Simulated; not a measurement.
# 3-layer 1T-SnSeTe (AA) in a perpendicular field, part 2 of 3

Aim: how the 3-layer 1T-SnSeTe (AA) screens a field along its normal, and what the field does to its bands. A positive field points along +c.

Plane-wave DFT, PBEsol-D3(BJ), built-in PAW (the session's first sound run).

So far. Step 2 (Relaxation): The lattice constant a goes from 3.827 to 3.950 Å.

### Step 3. Single point, field 0, start network

A sawtooth potential applies the field, turning back in the middle of the vacuum. With the dipole correction the typed value is the field outside the slab. The induced dipole is small, so the SCF threshold is tight.

The cell differs from the one that the last finished run ended in (c 59.212 → 32.715 Å).

Input file input.yaml:

```yaml
crystal:
  lattice:
    - [3.9498012748, 0.0, 0.0]
    - [-1.9749006374, 3.4206282439, 0.0]
    - [0.0, 0.0, 32.7153913757]
  atoms:
    - { symbol: Te, position: [0.6666666667, 0.3333333333, 0.2750998726] }
    - { symbol: Sn, position: [0.0, 0.0, 0.3298134307] }
    - { symbol: Se, position: [0.3333333333, 0.6666666667, 0.3786598007] }
    - { symbol: Te, position: [0.6666666667, 0.3333333333, 0.4487873351] }
    - { symbol: Sn, position: [0.0, 0.0, 0.5042752766] }
    - { symbol: Se, position: [0.3333333333, 0.6666666667, 0.5530116413] }
    - { symbol: Te, position: [0.6666666667, 0.3333333333, 0.6220109168] }
    - { symbol: Sn, position: [0.0, 0.0, 0.6780484558] }
    - { symbol: Se, position: [0.3333333333, 0.6666666667, 0.7249001274] }
kpoints:
  mp_grid: { grid: [12, 12, 1] }
  band_path:
    path: [[0, 0, 0], [0.5, 0, 0], [0.33333333, 0.33333333, 0], [0, 0, 0]]
    npoints: 16
hamiltonian:
  xc: pbesol
  dispersion: d3bj
scf:
  occupations: { method: fermi_dirac, width: 0.05 }
  convergence: { dr2_threshold: 1.0e-10 }
efield:
  axis: 3
  dipole_correction: true
  ramp_position: 0.97
  ramp_width: 0.06
  amplitude: 0
output:
  dos: { projected: true, e_range: [-6, 5] }
  bader: true
  write_potential: true
  write_density: true
  volumetric_format: npy
  elf: true
```

Run with:

```sh
$ dft run input.yaml --threads 4 --pin off --max-ram 12288MiB --backend cpu --events-out ev --progress --plain --runs-dir out
```

Numbers of over 12 decimals in the logs are rounded to 6 here.

The program printed:

```text
[...]
Crystal: 9 atoms, lattice volume = 442.011 Å³
Basis set: ecut = 420 eV, 8749 PW (Γ)
Bands: 83, of which v1, the nominal top of the filled ones, is band 69 counted from 1 (68 counted from 0)
Symmetry: 6 space group operations
[...]
k-points: 19 of 144 (time reversal used)
[...]
SCF iter   1: F=—  HF=-54831.134734 eV  |F-HF|=—  |Δ(HF+E_count)|=         —  Δρ=3.04e-3  dr2=1.07e0  ethr=1.77e-3  p=-0.075 e·Å  D=-3.06e-2 V/Å  ΔV_dip=1.00 eV  dr2_dipole=8.91e-1  V_vac-E_F(+/−)=5.60/4.60 eV  ⟨swp⟩=7.7  Hψ=6434  notcnv=0  defer=39
efield: sawtooth ramp at fractional position 0.9700 (set: `efield.ramp_position`, or a place that a band, a saddle search or an elastic batch's reference lends), width 0.0600; the density the first Hamiltonian is built on has a dipole p = -0.075 e·Å; the dipole correction subtracts the counter field D = -3.06e-2 V/Å, which shifts the + side's vacuum level by +1.00 eV against the − side's; the planar-averaged density in the ramp window peaks in size at 1.0e-5 e/Å³
[...]
SCF iter   2: F=—  HF=-54831.089585 eV  |F-HF|=—  |Δ(HF+E_count)|=   4.51e-2  Δρ=1.28e-3  dr2=7.99e-2  ethr=7.76e-4  p=-0.015 e·Å  D=-6.25e-3 V/Å  ΔV_dip=0.20 eV  dr2_dipole=4.15e-2  V_vac-E_F(+/−)=5.30/5.09 eV  ⟨swp⟩=2.1  Hψ=1969  notcnv=0  defer=107
[...]
SCF iter  10: F=-54831.082925 eV  HF=-54831.082925 eV  |F-HF|=1.46e-11  |Δ(HF+E_count)|=  7.13e-10  Δρ=7.85e-8  dr2=6.06e-11  ethr=1.00e-12  p=-0.027 e·Å  D=-1.12e-2 V/Å  ΔV_dip=0.37 eV  dr2_dipole=2.06e-14  V_vac-E_F(+/−)=5.32/4.96 eV  ⟨swp⟩=13.6  Hψ=6810  notcnv=0
SCF 1 converged in 10 iterations: F = -54831.082925 eV  dr2 = 6.06e-11
[...]
NSCF: frozen V_eff on 49 k-points
efield: sawtooth ramp at fractional position 0.9700 (kept from the solve that this one continues, or follows in the run), width 0.0600; the density the first Hamiltonian is built on has a dipole p = -0.027 e·Å; the dipole correction subtracts the counter field D = -1.12e-2 V/Å, which shifts the + side's vacuum level by +0.37 eV against the − side's; the planar-averaged density in the ramp window peaks in size at 9.9e-6 e/Å³
[...]
SCF converged after 10 iterations
Free energy (F): -54831.082925 eV
[...]
Internal energy: -54831.050800 eV  (E = F + TS)
E sigma→0 (E₀):  -54831.066863 eV
Entropy (-TS):   -0.032125 eV (-3.569 meV/atom)
Fermi energy:    2.990783 eV
Dipole field:    D = -0.011181 V/Å  (p = -0.027312 e·Å, saw-weighted, corrected)
Work function:   Φ+ = 5.3227 eV   Φ− = 4.9569 eV
Levels:          The Fermi level and band energies are counted from a zero that moves with the ramp; work functions are not
[...]
--- Band table (eV; the first three rows and the last of 19) ---
  k-point 0: bands = [... 65 lower, 2.8729, 2.8729, 2.9989, 2.9989, 3.2632, 4.0421, 4.7121, 5.4862, ... 10 higher]
  k-point 1: bands = [... 65 lower, 2.5838, 2.7297, 2.8412, 2.9884, 3.8923, 4.2849, 4.5602, 5.7287, ... 10 higher]
  k-point 2: bands = [... 65 lower, 2.3358, 2.7191, 2.9718, 3.0037, 3.6127, 4.1996, 4.6279, 5.8138, ... 10 higher]
  k-point 18: bands = [... 65 lower, 1.4333, 1.7492, 2.4503, 2.4746, 2.7602, 3.5468, 4.5646, 6.1529, ... 10 higher]
--- Bader charges: 9 sites ---
  site symbol  charge [e]  shift [e]
     0     Te     -0.3963     0.0001
     1     Sn      0.8968     0.0004
     2     Se     -0.5794     0.0003
     3     Te     -0.2657     0.0000
     4     Sn      0.8405     0.0003
     5     Se     -0.5630     0.0003
     6     Te     -0.2718     0.0000
     7     Sn      0.9304     0.0007
     8     Se     -0.5914     0.0007
  estimated error of the sums over rays = 4.3e-4 e
```

The job ended after 67 s (4 threads of Intel Xeon Platinum 8259CL at 2.50GHz (Skylake/Cascade Lake), shared host; peak memory 1.9 GiB).

Numbers from this step:

```yaml
energy_at_zero_smearing: -54831.0669 eV
work_function_upper_face: 5.323 eV
work_function_lower_face: 4.957 eV
dipole_along_the_normal: -0.02731 e·Å
step_between_the_vacuum_levels: 0.3658 eV
```

Running mean over a fixed 2.8 Å (it still follows the layers) of the planar mean; the ramp of the sawtooth is left out. Electron's electrostatic potential energy less the Fermi level against z:

z (Å), electron's electrostatic potential energy less the Fermi level (eV) and a bar from the least value:
```
        4       4.96 #############################
        5       4.95 #############################
        6       4.88 ############################
        7       3.83 #########################
        8       1.99 ##################
        9      -0.87 #######
       10      -1.85 ####
       11      -2.91 
       12      -2.12 ###
       13      -1.33 ######
       14      -0.53 #########
       15      -1.62 #####
       16      -2.36 ##
       17      -2.81 
       18      -1.93 ####
       19      -0.94 #######
       20      -0.78 ########
       21      -1.68 ####
       22      -2.88 
       23      -2.52 #
       24      -0.53 #########
       25       2.74 #####################
       26       4.99 #############################
       27       5.31 ##############################
       28       5.32 ##############################
       29       5.32 ##############################
```

The density of states has structure finer than the step of the table below, so its rows give means over 0.2 eV, whole bins alone (the curve runs from -6 to 1.99 eV). Peaks (eV: height): -4.02: 12.4, -2.42: 11.9, -2.31: 11.4, -1.59: 9.73, -1.48: 11.6, -1.29: 14.4, -0.38: 10.1.

Table of density of states by energy, zero at the Fermi level; means over each step:

energy (eV), density of states (states/eV a cell) and a bar:
```
     -5.8        0.6 ##
     -5.6        1.6 #####
     -5.4        1.6 #####
     -5.2        2.1 #######
     -5.0        3.2 ###########
     -4.8        3.3 ###########
     -4.6        2.8 #########
     -4.4        5.6 ###################
     -4.2        4.6 ###############
     -4.0        6.7 ######################
     -3.8        5.1 #################
     -3.6        5.5 ##################
     -3.4        6.7 ######################
     -3.2        6.9 #######################
     -3.0        6.1 ####################
     -2.8        6.2 ####################
     -2.6        7.5 #########################
     -2.4        9.0 ##############################
     -2.2        5.6 ###################
     -2.0        4.8 ################
     -1.8        5.3 #################
     -1.6        7.6 #########################
     -1.4        6.9 #######################
     -1.2        6.0 ####################
     -1.0        3.7 ############
     -0.8        6.5 ######################
     -0.6        6.9 #######################
     -0.4        7.5 #########################
     -0.2        4.4 ###############
      0.0        3.7 ############
      0.2        2.5 ########
      0.4        3.5 ############
      0.6        2.8 #########
      0.8        6.7 ######################
      1.0        3.9 #############
      1.2        4.5 ###############
      1.4        2.9 ##########
      1.6        1.2 ####
      1.8        0.0
```

Projected DOS per atom over height of the atomic layer and energy from the Fermi level. Layers: Te Sn Se Te Sn Se Te Sn Se from below.

Ten even steps from '0' (0.00 states/eV) to '9' (1.57 states/eV), each cell a mean:
```
000000000
111222122
222222232
333323333
211222212
312312311
614815813
714614804
513311503
915523718
515314316
524415227
735627339
325326336
436436435
335325334
224435433
224324332
123212311
112212210
001112100
000000000
```
Columns: height of the atomic layer (Å) from 9 to 23.7 (not evenly spaced); rows upwards: energy from the Fermi level (eV) from -5.96 to 1.96.

The electronic bands at the labelled points (eV, zero at the Fermi level):

```tsv
point	band 66	band 67	band 68	band 69	band 70	band 71	band 72	band 73
Γ	-0.12	-0.12	0.01	0.01	0.27	1.05	1.72	2.50
halfway	-0.96	-0.46	-0.27	-0.09	0.13	0.90	1.43	2.93
M	-1.44	-1.39	-0.81	-0.31	-0.07	0.09	0.76	2.81
halfway	-1.77	-1.28	-0.95	-0.49	0.37	0.82	0.88	3.43
K	-1.56	-1.24	-0.54	-0.52	-0.23	0.56	1.57	3.16
halfway	-1.42	-1.06	-0.27	-0.21	0.94	1.17	1.23	3.42
Γ	-0.12	-0.12	0.01	0.01	0.27	1.05	1.72	2.50
```

ELF in the ca plane at fractional y = 0.000, with atoms of Sn within 0.2 Å of it. It is the smooth field of the valence electrons, not physical close to the nuclei.

Ten even steps from '0' (0.00) to '9' (0.71), each cell a mean:
```
00000000000000013330013320000012342002431000
00000000000012334443234432101234443334432100
00000000001356777654444565312567654444565421
00000000013689988753335788534788864334688633
00000000014799888752125899635788863224799844
00000000014799988753235898634788864224789743
00000000002478888754345676423688764434677532
00000000000134555544444443111355544444444211
00000000000001123331123321000112443113432000
00000000000000012330003320000002331001431000
```
Columns run along c (16.0 Å, from fractional 0.11 to 0.60 of the cell), rows up along a (3.9 Å). Atoms in or near the plane, at fractional coordinates: Sn at (0.33, 0.00), Sn at (0.50, 0.00).

Valence density in the ca plane at fractional y = 0.000, with atoms of Sn within 0.2 Å of it. It is the smooth field of the valence electrons, not physical close to the nuclei.

Values in units of 1e0 e/Å³, 6 rows by 16 columns, each cell a mean:
```
0.0 0.0 0.0 0.0 0.0 0.1 0.9 5.4 0.5 0.0 0.0 0.1 2.8 3.9 0.2 0.0
0.0 0.0 0.0 0.0 0.1 0.2 0.3 0.4 0.2 0.1 0.1 0.2 0.3 0.4 0.2 0.1
0.0 0.0 0.0 0.0 0.1 0.3 0.2 0.1 0.2 0.2 0.2 0.3 0.2 0.1 0.3 0.2
0.0 0.0 0.0 0.0 0.1 0.3 0.2 0.1 0.2 0.2 0.2 0.3 0.2 0.2 0.2 0.2
0.0 0.0 0.0 0.0 0.0 0.1 0.3 1.0 0.3 0.1 0.1 0.2 0.6 0.8 0.2 0.1
0.0 0.0 0.0 0.0 0.0 0.1 1.2 8.3 0.6 0.0 0.0 0.1 4.1 5.8 0.2 0.0
```
Columns run along c (16.0 Å, from fractional 0.11 to 0.60 of the cell), rows up along a (3.9 Å). Atoms in or near the plane, at fractional coordinates: Sn at (0.33, 0.00), Sn at (0.50, 0.00).

Electrostatic potential energy in the ca plane at fractional y = 0.000, with atoms of Sn within 0.2 Å of it. With pseudopotentials it is smooth inside the atoms' cores, unlike the true potential.

Ten even steps from '0' (-14 eV) to '9' (8 eV), each cell a mean:
```
99999999999999987308970489999998604993168999
99999999999999988610202689999988730110478999
99999999999998877764346788999887775335788899
99999999999998766787778777888766777778777888
99999999999987545788888767888644678888776788
99999999999987656788888777888655678888777788
99999999999998777776667888898877777667778888
99999999999999888740014789999888752002678999
99999999999999987404730589999998621660278999
99999999999999987319981379999998606995068999
```
Columns run along c (16.0 Å, from fractional 0.11 to 0.60 of the cell; values clipped at the 3rd and 97th percentile), rows up along a (3.9 Å). Atoms in or near the plane, at fractional coordinates: Sn at (0.33, 0.00), Sn at (0.50, 0.00).

The work function of the upper face is 5.32 eV.

### Step 4. Atoms held, field 0.03 V/Å

input.yaml, as its differences from that of step 3:

```diff
@@ -31,6 +31,4 @@
   ramp_width: 0.06
-  amplitude: 0
+  amplitude: 0.03
 output:
-  dos: { projected: true, e_range: [-6, 5] }
-  bader: true
   write_potential: true
@@ -38,2 +36 @@
   volumetric_format: npy
-  elf: true
```

The program printed:

```text
[...]
Crystal: 9 atoms, lattice volume = 442.011 Å³
Basis set: ecut = 420 eV, 8749 PW (Γ)
Bands: 83, of which v1, the nominal top of the filled ones, is band 69 counted from 1 (68 counted from 0)
Symmetry: 6 space group operations
[...]
k-points: 19 of 144 (time reversal used)
[...]
k-point 0: bands = [... 65 lower, 2.8707, 2.8707, 2.9960, 2.9960, 3.2632, 4.0402, 4.7103, 5.4820, ... 10 higher]
  k-point 1: bands = [... 65 lower, 2.5816, 2.7275, 2.8389, 2.9859, 3.8921, 4.2828, 4.5581, 5.7264, ... 10 higher]
  k-point 2: bands = [... 65 lower, 2.3335, 2.7167, 2.9697, 3.0018, 3.6108, 4.1978, 4.6264, 5.8116, ... 10 higher]
  k-point 18: bands = [... 65 lower, 1.4320, 1.7465, 2.4491, 2.4726, 2.7579, 3.5448, 4.5629, 6.1496, ... 10 higher]
[key lines of the parts left out:]
SCF converged after 11 iterations
Free energy (F): -54831.082677 eV
Fermi energy:    2.988756 eV
Dipole field:    D = 0.004426 V/Å  (p = 0.010810 e·Å, saw-weighted, corrected)
```

The job ended after 44 s (4 threads; peak memory 1.7 GiB).

The dipole is 0.0108 e·Å, 0.0381 e·Å from its value without field.

### Step 5. Atoms held, field -0.03 V/Å

input.yaml, as its differences from that of step 4:

```diff
@@ -31,3 +31,3 @@
   ramp_width: 0.06
-  amplitude: 0.03
+  amplitude: -0.03
 output:
```

The program printed:

```text
[...]
Crystal: 9 atoms, lattice volume = 442.011 Å³
Basis set: ecut = 420 eV, 8749 PW (Γ)
Bands: 83, of which v1, the nominal top of the filled ones, is band 69 counted from 1 (68 counted from 0)
Symmetry: 6 space group operations
[...]
k-points: 19 of 144 (time reversal used)
[...]
k-point 0: bands = [... 65 lower, 2.8749, 2.8749, 3.0017, 3.0017, 3.2631, 4.0440, 4.7138, 5.4902, ... 10 higher]
  k-point 1: bands = [... 65 lower, 2.5860, 2.7318, 2.8434, 2.9908, 3.8924, 4.2869, 4.5623, 5.7309, ... 10 higher]
  k-point 2: bands = [... 65 lower, 2.3380, 2.7213, 2.9738, 3.0055, 3.6146, 4.2014, 4.6292, 5.8159, ... 10 higher]
  k-point 18: bands = [... 65 lower, 1.4346, 1.7518, 2.4514, 2.4766, 2.7625, 3.5488, 4.5662, 6.1562, ... 10 higher]
[key lines of the parts left out:]
SCF converged after 11 iterations
Free energy (F): -54831.084316 eV
Fermi energy:    2.992744 eV
Dipole field:    D = -0.026787 V/Å  (p = -0.065432 e·Å, saw-weighted, corrected)
```

The job ended after 44 s (4 threads; peak memory 1.7 GiB).

The dipole is -0.0654 e·Å, -0.0381 e·Å from its value without field.

### Step 6. Single point, field 0.15 V/Å

input.yaml, as its differences from that of step 5:

```diff
@@ -29,5 +29,5 @@
   dipole_correction: true
-  ramp_position: 0.97
-  ramp_width: 0.06
-  amplitude: -0.03
+  ramp_position: 0.9664
+  ramp_width: 0.0617
+  amplitude: 0.15
 output:
```

The program printed:

```text
[...]
Crystal: 9 atoms, lattice volume = 442.011 Å³
Basis set: ecut = 420 eV, 8749 PW (Γ)
Bands: 83, of which v1, the nominal top of the filled ones, is band 69 counted from 1 (68 counted from 0)
Symmetry: 6 space group operations
[...]
k-points: 19 of 144 (time reversal used)
[...]
k-point 0: bands = [... 65 lower, 2.8689, 2.8689, 2.9915, 2.9915, 3.2700, 4.0391, 4.7098, 5.4716, ... 10 higher]
  k-point 1: bands = [... 65 lower, 2.5795, 2.7254, 2.8363, 2.9830, 3.8978, 4.2813, 4.5566, 5.7237, ... 10 higher]
  k-point 2: bands = [... 65 lower, 2.3310, 2.7142, 2.9683, 3.0011, 3.6097, 4.1973, 4.6276, 5.8086, ... 10 higher]
  k-point 18: bands = [... 65 lower, 1.4335, 1.7427, 2.4514, 2.4712, 2.7554, 3.5433, 4.5630, 6.1430, ... 10 higher]
[key lines of the parts left out:]
SCF converged after 11 iterations
Free energy (F): -54831.093124 eV
Fermi energy:    2.987483 eV
Dipole field:    D = 0.066858 V/Å  (p = 0.163314 e·Å, saw-weighted, corrected)
```

Wall time 44 s (4 threads); peak memory 1.7 GiB; 2.8 min of CPU time.

The dipole is 0.163 e·Å, 0.191 e·Å from its value without field.

### Step 7. Single point, field 0.25 V/Å

input.yaml, as its differences from that of step 6:

```diff
@@ -31,3 +31,3 @@
   ramp_width: 0.0617
-  amplitude: 0.15
+  amplitude: 0.25
 output:
```

The program printed:

```text
[...]
Crystal: 9 atoms, lattice volume = 442.011 Å³
Basis set: ecut = 420 eV, 8749 PW (Γ)
Bands: 83, of which v1, the nominal top of the filled ones, is band 69 counted from 1 (68 counted from 0)
Symmetry: 6 space group operations
[...]
k-points: 19 of 144 (time reversal used)
[...]
k-point 0: bands = [... 65 lower, 2.8645, 2.8645, 2.9851, 2.9851, 3.2727, 4.0354, 4.7066, 5.4593, ... 10 higher]
  k-point 1: bands = [... 65 lower, 2.5750, 2.7210, 2.8314, 2.9780, 3.8996, 4.2772, 4.5526, 5.7179, ... 10 higher]
  k-point 2: bands = [... 65 lower, 2.3262, 2.7092, 2.9644, 2.9979, 3.6061, 4.1941, 4.6259, 5.8022, ... 10 higher]
  k-point 18: bands = [... 65 lower, 1.4320, 1.7368, 2.4506, 2.4673, 2.7507, 3.5392, 4.5604, 6.1345, ... 10 higher]
[key lines of the parts left out:]
SCF converged after 11 iterations
Free energy (F): -54831.115812 eV
Fermi energy:    2.983702 eV
Dipole field:    D = 0.118901 V/Å  (p = 0.290441 e·Å, saw-weighted, corrected)
```

Elapsed: 45 s, on 4 threads; peak memory 1.7 GiB; 2.9 min of CPU time.

The dipole is 0.290 e·Å, 0.318 e·Å from its value without field.

### Step 8. Atoms held, field -0.25 V/Å

input.yaml, as its differences from that of step 7:

```diff
@@ -31,4 +31,6 @@
   ramp_width: 0.0617
-  amplitude: 0.25
+  amplitude: -0.25
 output:
+  dos: { projected: true, e_range: [-6, 5] }
+  bader: true
   write_potential: true
@@ -36 +38,2 @@
   volumetric_format: npy
+  elf: true
```

The program printed:

```text
[...]
Crystal: 9 atoms, lattice volume = 442.011 Å³
Basis set: ecut = 420 eV, 8749 PW (Γ)
Bands: 83, of which v1, the nominal top of the filled ones, is band 69 counted from 1 (68 counted from 0)
Symmetry: 6 space group operations
[...]
k-points: 19 of 144 (time reversal used)
[...]
--- Bader charges: 9 sites ---
  site symbol  charge [e]  shift [e]
     0     Te     -0.3769     0.0001
     1     Sn      0.8958     0.0004
     2     Se     -0.5796     0.0003
     3     Te     -0.2651     0.0000
     4     Sn      0.8407     0.0003
     5     Se     -0.5637     0.0003
     6     Te     -0.2718     0.0000
     7     Sn      0.9297     0.0007
     8     Se     -0.6090     0.0006
  estimated error of the sums over rays = 4.6e-4 e
[key lines of the parts left out:]
SCF converged after 11 iterations
Free energy (F): -54831.129463 eV
Fermi energy:    2.995373 eV
Dipole field:    D = -0.141235 V/Å  (p = -0.344997 e·Å, saw-weighted, corrected)
```

Run time: 66 s. Hardware: 4 threads; peak memory 1.9 GiB.

The dipole is -0.345 e·Å, -0.318 e·Å from its value without field.

(Part 2 of 3 ends here.)

[Logs are printed without paths, hosts, clocks, repeated set-up lines and the standing remarks that a program may print on its own settings, such as how far it seeks lower states.]

[Hosts, paths, dates, database ids (printed as entryN), source tags and the programs' standing remarks are cut or masked in the printed files.]

[Maps of the electrostatic potential energy from the program leave out the sawtooth potential of an applied field or a dipole correction, so their vacuum need not be flat; planar profiles and work functions include it.]

[The density of states shown here was stored with 400 of the rows of the run's finer table, so its peaks can read low, often by over a quarter, or be missed, and its means over a window can be off by a tenth or more.]
